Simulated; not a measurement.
Computed results, one entry a study.

### Cd in Cu(111), 2x2: scattering by a point defect

The cell holds 44 atoms: 43 Cu and 1 Cd. Cell: a = 5.112 Å, b = 5.112 Å, c = 23.005 Å, α = 86.8°, β = 93.2°, γ = 120.0°. It derives from Cu. Regions: lead, 24 atoms (24 Cu); scattering region, 20 atoms (19 Cu and 1 Cd). The structure is stacked along c, and the current runs across the ab planes.

| Property | Result |
| --- | --- |
| method | plane-wave DFT, PBE, PAW files; relaxation with the lead's layers held; PAW set soft_1 (and 2 further levels or steps) |
| program | unnamed code |
| settings of one run | cutoff 420 eV, 5×5×1 k-mesh, Fermi-Dirac occupations, smearing width 0.1 eV, face Cu(111), defect Cd, site substitutional, lateral cell 2x2, PAW set soft 1 |
| cost | 4 runs, 26 min in all on 4 threads of Intel Xeon Platinum 8259CL at 2.50GHz (Skylake/Cascade Lake), shared host (the runs of this entry) |
| notes | This run has no spin polarisation although its electron count is odd. |
| share of channels that pass, rigid | 0.983 |
| area resistance, rigid | 0.0157 fΩ m² |
| resistivity per at.% from the area resistance, times 3/4, rigid | 0.225 µΩ cm |
| share of channels that pass, relaxed | 0.976 |
| area resistance, relaxed | 0.0220 fΩ m² |
| resistivity per at.% from the area resistance, times 3/4, relaxed | 0.317 µΩ cm |

The plane of defects adds 0.022 fΩ m². Scaled to one atomic per cent that is 0.42 µΩ cm as it stands and 0.32 with the factor 3/4 for isotropic scattering on a spherical Fermi surface. These are rough estimates of the dilute value, not bounds. One Cd in each 2x2 cell reflects 2.4 % of the lead's channels.

[Hosts, paths, dates, database ids (printed as entryN), source tags and the programs' standing remarks are cut or masked in the printed files.]
